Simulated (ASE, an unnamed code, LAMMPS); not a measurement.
# A ladder of settings on 1/2<110> screw dislocation dipole in Si (shuffle set) (120 atoms)

One fixed geometry of 1/2<110> screw dislocation dipole in Si (shuffle set) (120 atoms) is solved on a ladder of settings. A setting counts as converged where the r.m.s. difference of forces stays under 1 % of the r.m.s. force.

Method: Kohn-Sham DFT, PBE, PAW (set soft_2), plane waves, in the unnamed code.

Most raw output is cut from this account.

## Step 1: The starting structure

The cell holds 120 atoms: 120 Si. Cell: a = 33.258 Å, b = 18.911 Å, c = 3.840 Å, α = 95.8°, β = 90.0°, γ = 90.0°. It derives from Si (diamond-structure). Diamond-structure Si (a = 5.431 Å), x, y, z along [11-2], [111], [1-10], 5 x 2 x 1 period; two opposite 1/2<110> screw dislocations along z, half a cell apart on one glide plane, laid by the isotropic elastic field summed over images, cell tilted by half the Burgers vector; annealed from 200 K for 3 ps and minimised with a classical potential.

Limits known from the start: The cell is under 6 Å thick along one periodic direction, so every atom has periodic images of itself close by, which move with it. The host structure and its lattice constant were typed by rule, without a check against the phase diagram.

## Step 2: How the cell was made

A classical potential prepares the built cell, by minimisation and a short run of dynamics.

This step: classical potential: Stillinger-Weber (Stillinger and Weber, Phys. Rev. B 31, 5262 (1985)) (LAMMPS stable Jul 2025 - Update 4).

The input, in.lammps:

```
units metal
atom_style atomic
boundary p p p
atom_modify map array
read_data structure.data
pair_style sw
pair_coeff * * Si.sw Si
thermo_style custom step temp pe press lx ly lz fmax
thermo 200
timestep 0.001
velocity all create 200 2 dist gaussian
fix md all nvt temp 200 10 0.1
run 3000
unfix md
min_style cg
minimize 0 1e-4 3000 30000
write_data relaxed.data nocoeff
```

Command:

```bash
lmp -in in.lammps -log log.lammps -screen none -nocite
```

## Step 3: Plane-wave single point

The first run fixes the reference, at a cutoff of 420 eV.

The input, input.yaml:

```yaml
crystal:
  lattice:
    - [33.25795, 0.0, 0.0]
    - [0.0, 18.91127, 0.0]
    - [0.0, -0.38992, 3.82045]
  atoms:
    - { symbol: Si, position: [0.8997, 0.0002, 0.7004] }
    - { symbol: Si, position: [0.89987, 0.12545, 0.7363] }
    - { symbol: Si, position: [0.96659, 0.16705, 0.728] }
    - { symbol: Si, position: [0.96681, 0.29199, 0.74314] }
    - { symbol: Si, position: [0.79996, 0.99975, 0.19474] }
    - { symbol: Si, position: [0.80004, 0.12525, 0.25749] }
    - { symbol: Si, position: [0.8666, 0.16772, 0.25778] }
    - { symbol: Si, position: [0.86677, 0.29311, 0.30411] }
    - { symbol: Si, position: [0.93346, 0.33442, 0.26298] }
    - { symbol: Si, position: [0.93395, 0.45927, 0.25174] }
    - { symbol: Si, position: [0.70013, 0.99955, 0.67335] }
    - { symbol: Si, position: [0.7003, 0.1248, 0.76271] }
    - { symbol: Si, position: [0.7668, 0.16765, 0.78122] }
    - { symbol: Si, position: [0.7669, 0.29315, 0.86466] }
    - { symbol: Si, position: [0.83334, 0.33553, 0.83062] }
    - { symbol: Si, position: [0.83448, 0.46139, 0.88761] }
    - { symbol: Si, position: [0.90029, 0.50189, 0.76912] }
    - { symbol: Si, position: [0.90111, 0.62215, 0.6185] }
    - { symbol: Si, position: [0.96687, 0.66704, 0.66971] }
    - { symbol: Si, position: [0.96644, 0.79155, 0.65264] }
    - { symbol: Si, position: [0.6, 0.99988, 0.1465] }
    - { symbol: Si, position: [0.60026, 0.1248, 0.25238] }
    - { symbol: Si, position: [0.66696, 0.16679, 0.28718] }
    - { symbol: Si, position: [0.66715, 0.29185, 0.39505] }
    - { symbol: Si, position: [0.7335, 0.33558, 0.39472] }
    - { symbol: Si, position: [0.73322, 0.4609, 0.51625] }
    - { symbol: Si, position: [0.79821, 0.50815, 0.42872] }
    - { symbol: Si, position: [0.80179, 0.61685, 0.98306] }
    - { symbol: Si, position: [0.86678, 0.6641, 0.11785] }
    - { symbol: Si, position: [0.8665, 0.78942, 0.12164] }
    - { symbol: Si, position: [0.93285, 0.83315, 0.16571] }
    - { symbol: Si, position: [0.93304, 0.95821, 0.18289] }
    - { symbol: Si, position: [0.49974, 0.0002, 0.62551] }
    - { symbol: Si, position: [0.5, 0.12512, 0.73139] }
    - { symbol: Si, position: [0.56679, 0.1665, 0.77656] }
    - { symbol: Si, position: [0.56696, 0.29126, 0.89365] }
    - { symbol: Si, position: [0.63356, 0.33345, 0.92359] }
    - { symbol: Si, position: [0.63313, 0.45796, 0.06517] }
    - { symbol: Si, position: [0.69889, 0.50286, 0.05885] }
    - { symbol: Si, position: [0.69971, 0.62311, 0.32974] }
    - { symbol: Si, position: [0.76552, 0.66361, 0.48872] }
    - { symbol: Si, position: [0.76666, 0.78947, 0.5576] }
    - { symbol: Si, position: [0.8331, 0.83185, 0.63401] }
    - { symbol: Si, position: [0.8332, 0.95735, 0.67607] }
    - { symbol: Si, position: [0.3997, 0.0002, 0.11519] }
    - { symbol: Si, position: [0.39987, 0.12545, 0.20455] }
    - { symbol: Si, position: [0.46659, 0.16705, 0.25444] }
    - { symbol: Si, position: [0.46681, 0.29199, 0.36424] }
    - { symbol: Si, position: [0.53354, 0.33327, 0.41985] }
    - { symbol: Si, position: [0.53352, 0.45775, 0.56435] }
    - { symbol: Si, position: [0.5998, 0.50043, 0.59858] }
    - { symbol: Si, position: [0.5996, 0.62426, 0.78405] }
    - { symbol: Si, position: [0.66605, 0.66573, 0.85497] }
    - { symbol: Si, position: [0.66654, 0.79058, 0.99107] }
    - { symbol: Si, position: [0.73323, 0.83189, 0.0735] }
    - { symbol: Si, position: [0.7334, 0.95728, 0.15256] }
    - { symbol: Si, position: [0.29996, 0.99975, 0.62041] }
    - { symbol: Si, position: [0.30004, 0.12525, 0.68316] }
    - { symbol: Si, position: [0.3666, 0.16772, 0.72534] }
    - { symbol: Si, position: [0.36677, 0.29311, 0.80439] }
    - { symbol: Si, position: [0.43346, 0.33442, 0.88683] }
    - { symbol: Si, position: [0.43395, 0.45927, 0.02292] }
    - { symbol: Si, position: [0.5004, 0.50074, 0.09385] }
    - { symbol: Si, position: [0.5002, 0.62457, 0.27932] }
    - { symbol: Si, position: [0.56648, 0.66725, 0.31355] }
    - { symbol: Si, position: [0.56646, 0.79173, 0.45805] }
    - { symbol: Si, position: [0.63319, 0.83301, 0.51366] }
    - { symbol: Si, position: [0.63341, 0.95795, 0.62345] }
    - { symbol: Si, position: [0.20013, 0.99955, 0.1416] }
    - { symbol: Si, position: [0.2003, 0.1248, 0.17749] }
    - { symbol: Si, position: [0.2668, 0.16765, 0.20183] }
    - { symbol: Si, position: [0.2669, 0.29315, 0.24388] }
    - { symbol: Si, position: [0.33334, 0.33553, 0.3203] }
    - { symbol: Si, position: [0.33448, 0.46139, 0.38917] }
    - { symbol: Si, position: [0.40029, 0.50189, 0.54816] }
    - { symbol: Si, position: [0.40111, 0.62214, 0.81904] }
    - { symbol: Si, position: [0.46687, 0.66704, 0.81273] }
    - { symbol: Si, position: [0.46644, 0.79155, 0.9543] }
    [... 36 atom lines left out ...]
    - { symbol: Si, position: [0.06648, 0.66725, 0.16909] }
    - { symbol: Si, position: [0.06646, 0.79173, 0.14907] }
    - { symbol: Si, position: [0.13319, 0.83301, 0.13475] }
    - { symbol: Si, position: [0.13341, 0.95795, 0.14989] }
    - { symbol: Si, position: [0.03304, 0.83374, 0.66489] }
    - { symbol: Si, position: [0.03321, 0.9585, 0.67256] }
kpoints:
  mp_grid: { grid: [1, 1, 4] }
hamiltonian:
  xc: pbe
scf:
  occupations: { method: fermi_dirac, width: 0.05 }
output:
  forces: true
  stress: true
  populations: true
  dos:
    method: { smearing: { sigma: 0.1 } }
    de: 0.1
    projected: { site_lists: { Si: [Si] } }
  eigenvalues: true
  write_density: true
  write_potential: true
  volumetric_format: npy
  elf: true
```

Command:

```bash
dft run input.yaml --threads 4 --pin off --max-ram 8192MiB --backend cpu --events-out ev --progress --plain --runs-dir out
```

Wall time 3.3 min (4 threads of Arm Neoverse V1, shared host); peak memory 6.1 GiB; 13 min of CPU time.

The program notes that it cut back its work space to fit the memory limit and positions were snapped to a detected symmetry. Further notices: symmetry narrowed by mesh.

Read from the output:

| Property | Result |
| --- | --- |
| free energy | -76286.8061 eV |
| free energy per atom | -635.7234 eV/atom |
| SCF cycles | 11 |
| pressure | 1.188 GPa |
| r.m.s. force component | 0.09463 eV/Å |
| longest force | 0.5934 eV/Å |
| Fermi energy | 6.44 eV |
| levels partly filled by over 2 per cent | 6 |
| spilling of the projection | 0.009726 |

The r.m.s. force component of 0.095 eV/Å and the pressure of 1.2 GPa set the scale for the differences below.

## Step 4: Norm-conserving potentials (490 eV)

The potentials are swapped, which tests an error that a higher cutoff doesn't remove. Both sets freeze the same number of core electrons. Besides, the cutoff goes from 420 to 490 eV.

This step: Kohn-Sham DFT, PBE, norm-conserving pseudopotentials, plane waves (unnamed code).

input.yaml, the sections that differ from step 3:

```yaml
hamiltonian:
  xc: pbe
  pseudopotentials: { kind: nc }
output:
  forces: true
  stress: true
  populations: true
  dos:
    method: { smearing: { sigma: 0.08 } }
    de: 0.1
    projected: { site_lists: { Si: [Si] } }
  eigenvalues: true
# crystal, kpoints, scf: as in step 3
```

The job ended after 5.5 min (4 threads; peak memory 7.5 GiB).

Forces differ from the reference by 2.0 meV/Å r.m.s., 2.1 % of their size; the pressure by -0.034 GPa. It took 5.5 min and 13 cycles; the reference's time can't be set against it, since the two runs asked for unlike analyses.

## Step 5: Functional r2SCAN (500 eV)

The meta-GGA r2SCAN uses the kinetic energy density as well as the density and its gradient. Besides, the cutoff goes from 420 to 500 eV.

This step: Kohn-Sham DFT, r2SCAN, PAW (set soft_2), plane waves (unnamed code).

input.yaml, the sections that differ from step 4:

```yaml
hamiltonian:
  xc: r2scan
output:
  forces: true
  stress: true
  populations: intrinsic
  dos:
    method: { smearing: { sigma: 0.15 } }
    de: 0.1
    projected: { site_lists: { Si: [Si] } }
  eigenvalues: true
# crystal, kpoints, scf: as in step 4
```

Elapsed: 12 min, on 4 threads; peak memory 7.6 GiB; 48 min of CPU time.

The program notes that it cut back its work space to fit the memory limit.

Forces differ from the reference by 33 meV/Å r.m.s., 35 % of their size; the pressure by -1.3 GPa. It took 12 min and 12 cycles; the reference's time can't be set against it, since the two runs asked for unlike analyses.

## Step 6: Cutoff 350 eV

A lower cutoff means fewer plane waves; the question is what that does to the forces. It goes from 420 to 350 eV.

This step: Kohn-Sham DFT, PBE, PAW (set soft_2), plane waves (unnamed code).

input.yaml: that of step 5 with these lines changed.

```diff
@@ -10,3 +10,3 @@
 hamiltonian:
-  xc: r2scan
+  xc: pbe
 scf:
@@ -16,3 +16,3 @@
   stress: true
-  populations: intrinsic
+  populations: true
   dos:
@@ -22 +22,3 @@
   eigenvalues: true
+basis:
+  ecutwfc: "350 eV"
```

The job ended after 2.4 min (4 threads; peak memory 5.4 GiB; 9.1 min of CPU time).

The program notes that the cutoff lies under the one recommended for these potentials.

Forces differ from the reference by 0.47 meV/Å r.m.s., 0.50 % of their size, within a tolerance of 1 %; the energy by +4.0 meV/atom.

## Step 7: Γ point alone

Dropping to Γ tests how far the cell itself samples the zone.

input.yaml, the sections that differ from step 6:

```yaml
kpoints:
  mp_grid: { grid: [1, 1, 1] }
output:
  forces: true
  stress: true
  populations: true
  dos:
    method: { smearing: { sigma: 0.08 } }
    de: 0.1
    projected: { site_lists: { Si: [Si] } }
  eigenvalues: true
# crystal, hamiltonian, scf: as in step 6
# basis: removed
```

Wall time 43 s (4 threads); peak memory 2.7 GiB; 2.8 min of CPU time.

Forces differ from the reference by 170 meV/Å r.m.s., 180 % of their size, far over a tolerance of 1 %; the energy by +1377 meV/atom and the pressure by +8.2 GPa. The setting is coarser than the default on purpose.

## Step 8: Cutoff 200 eV

The basis is cut, and this run measures the price in accuracy. It goes from 420 to 200 eV.

input.yaml, the sections that differ from step 7:

```yaml
kpoints:
  mp_grid: { grid: [1, 1, 4] }
output:
  forces: true
  stress: true
  populations: true
  dos:
    method: { smearing: { sigma: 0.15 } }
    de: 0.1
    projected: { site_lists: { Si: [Si] } }
  eigenvalues: true
basis:
  ecutwfc: "200 eV"
# crystal, hamiltonian, scf: as in step 7
```

Wall time 68 s (4 threads); peak memory 5 GiB.

Forces differ from the reference by 24 meV/Å r.m.s., 25 % of their size, far over a tolerance of 1 %; the energy by +145 meV/atom and the pressure by +1.8 GPa. The setting is coarser than the default on purpose.

## Step 9: All settings compared

Differences are against the plane-wave reference (Kohn-Sham DFT, PBE, PAW (set soft_2), plane waves), whose r.m.s. force component is 0.0946 eV/Å. Energies are set beside the reference only for runs with its functional, potentials and electron count. The program adds a Pulay correction for the finite basis to its stress, so pressure follows the cutoff otherwise than in a code without one. Times are for 4 threads of Arm Neoverse V1, shared host. The reference's time includes ELF and grids, which some other runs skip.

| run | Δ force, r.m.s. (meV/Å) | share of r.m.s. force (%) | Δ energy (meV/atom) | Δ pressure (GPa) | cycles | time | host memory (GiB) |
| --- | --- | --- | --- | --- | --- | --- | --- |
| reference | - | - | - | - | 11 | 3.3 min | 6.1 |
| norm-conserving potentials (490 eV) | 1.97 | 2.08 | - | -0.0338 | 13 | 5.5 min | 7.5 |
| functional r2SCAN (500 eV) | 33.1 | 34.9 | - | -1.25 | 12 | 12 min | 7.6 |
| cutoff 350 eV | 0.472 | 0.498 | 3.95 | 0.0172 | 11 | 2.4 min | 5.4 |
| Γ point alone | 170 | 180 | 1377 | 8.20 | 8 | 43 s | 2.7 |
| cutoff 200 eV | 24.1 | 25.4 | 145 | 1.82 | 13 | 68 s | 5.0 |

## Step 10: What the reference run shows

The comparisons rest on this run, so its electronic structure is set out here.

Neighbours are counted within 2.68 Å (Si-Si).

Length of the force by element and coordination:

| element | coordination | atoms | mean length of the force (eV/Å) | spread | least | most |
| --- | --- | --- | --- | --- | --- | --- |
| Si | all | 120 | 0.111 | 0.121 | 0.0326 | 0.593 |
| Si | 3 | 4 | 0.593 | 4.0e-4 | 0.593 | 0.593 |
| Si | 4 | 116 | 0.0942 | 0.0824 | 0.0326 | 0.439 |

The mean of these charges, 0.039 e, is only the charge that the projection spills.

Löwdin charges by element and coordination (they lack the spilled electrons, 0.039 e an atom on average):

| element | coordination | atoms | mean charge (e) | spread | least | most |
| --- | --- | --- | --- | --- | --- | --- |
| Si | all | 120 | 0.0389 | 0.0117 | -0.0033 | 0.0637 |
| Si | 3 | 4 | -0.0024 | 9.0e-4 | -0.0033 | -0.0015 |
| Si | 4 | 116 | 0.0403 | 0.009 | 0.0227 | 0.0637 |

Density of states as counts of states in windows of 1 eV (from the Fermi level), total and the larger projections:

| from (eV) | to (eV) | total | Si p | Si s |
| --- | --- | --- | --- | --- |
| -13 | -12 | 1.1 | 0.0 | 1.1 |
| -12 | -11 | 17.7 | 3.8 | 13.8 |
| -11 | -10 | 28.2 | 8.3 | 19.7 |
| -10 | -9 | 46.3 | 14.4 | 31.7 |
| -9 | -8 | 24.8 | 8.8 | 16.0 |
| -8 | -7 | 27.7 | 13.6 | 13.9 |
| -7 | -6 | 41.6 | 23.0 | 18.2 |
| -6 | -5 | 28.3 | 16.4 | 11.7 |
| -5 | -4 | 36.2 | 31.0 | 4.9 |
| -4 | -3 | 73.5 | 66.3 | 6.5 |
| -3 | -2 | 72.3 | 68.1 | 3.5 |
| -2 | -1 | 60.2 | 57.6 | 1.7 |
| -1 | 0 | 21.8 | 20.2 | 1.0 |
| 0 | 1 | 20.2 | 12.5 | 5.4 |
| 1 | 2 | 52.0 | 30.0 | 14.6 |
| 2 | 3 | 73.7 | 45.1 | 14.7 |

The levels nearest the highest filled one (over half full), pooled over k-points and spins:

| level less the highest filled one (eV) | occupation |
| --- | --- |
| -0.242 | 1.99 |
| -0.239 | 1.99 |
| -0.233 | 1.99 |
| -0.222 | 1.99 |
| -0.0164 | 1.45 |
| 0 | 1.31 |
| 0.0717 | 0.62 |
| 0.112 | 0.333 |
| 0.123 | 0.279 |
| 0.190 | 0.082 |
| 0.431 | 0.001 |
| 0.445 | 0.001 |

(Part 1 of 2 ends here.)

[Logs are printed without paths, hosts, clocks, repeated set-up lines and the standing remarks that a program may print on its own settings, such as how far it seeks lower states.]

[Hosts, paths, dates, database ids (printed as entryN), source tags and the programs' standing remarks are cut or masked in the printed files.]
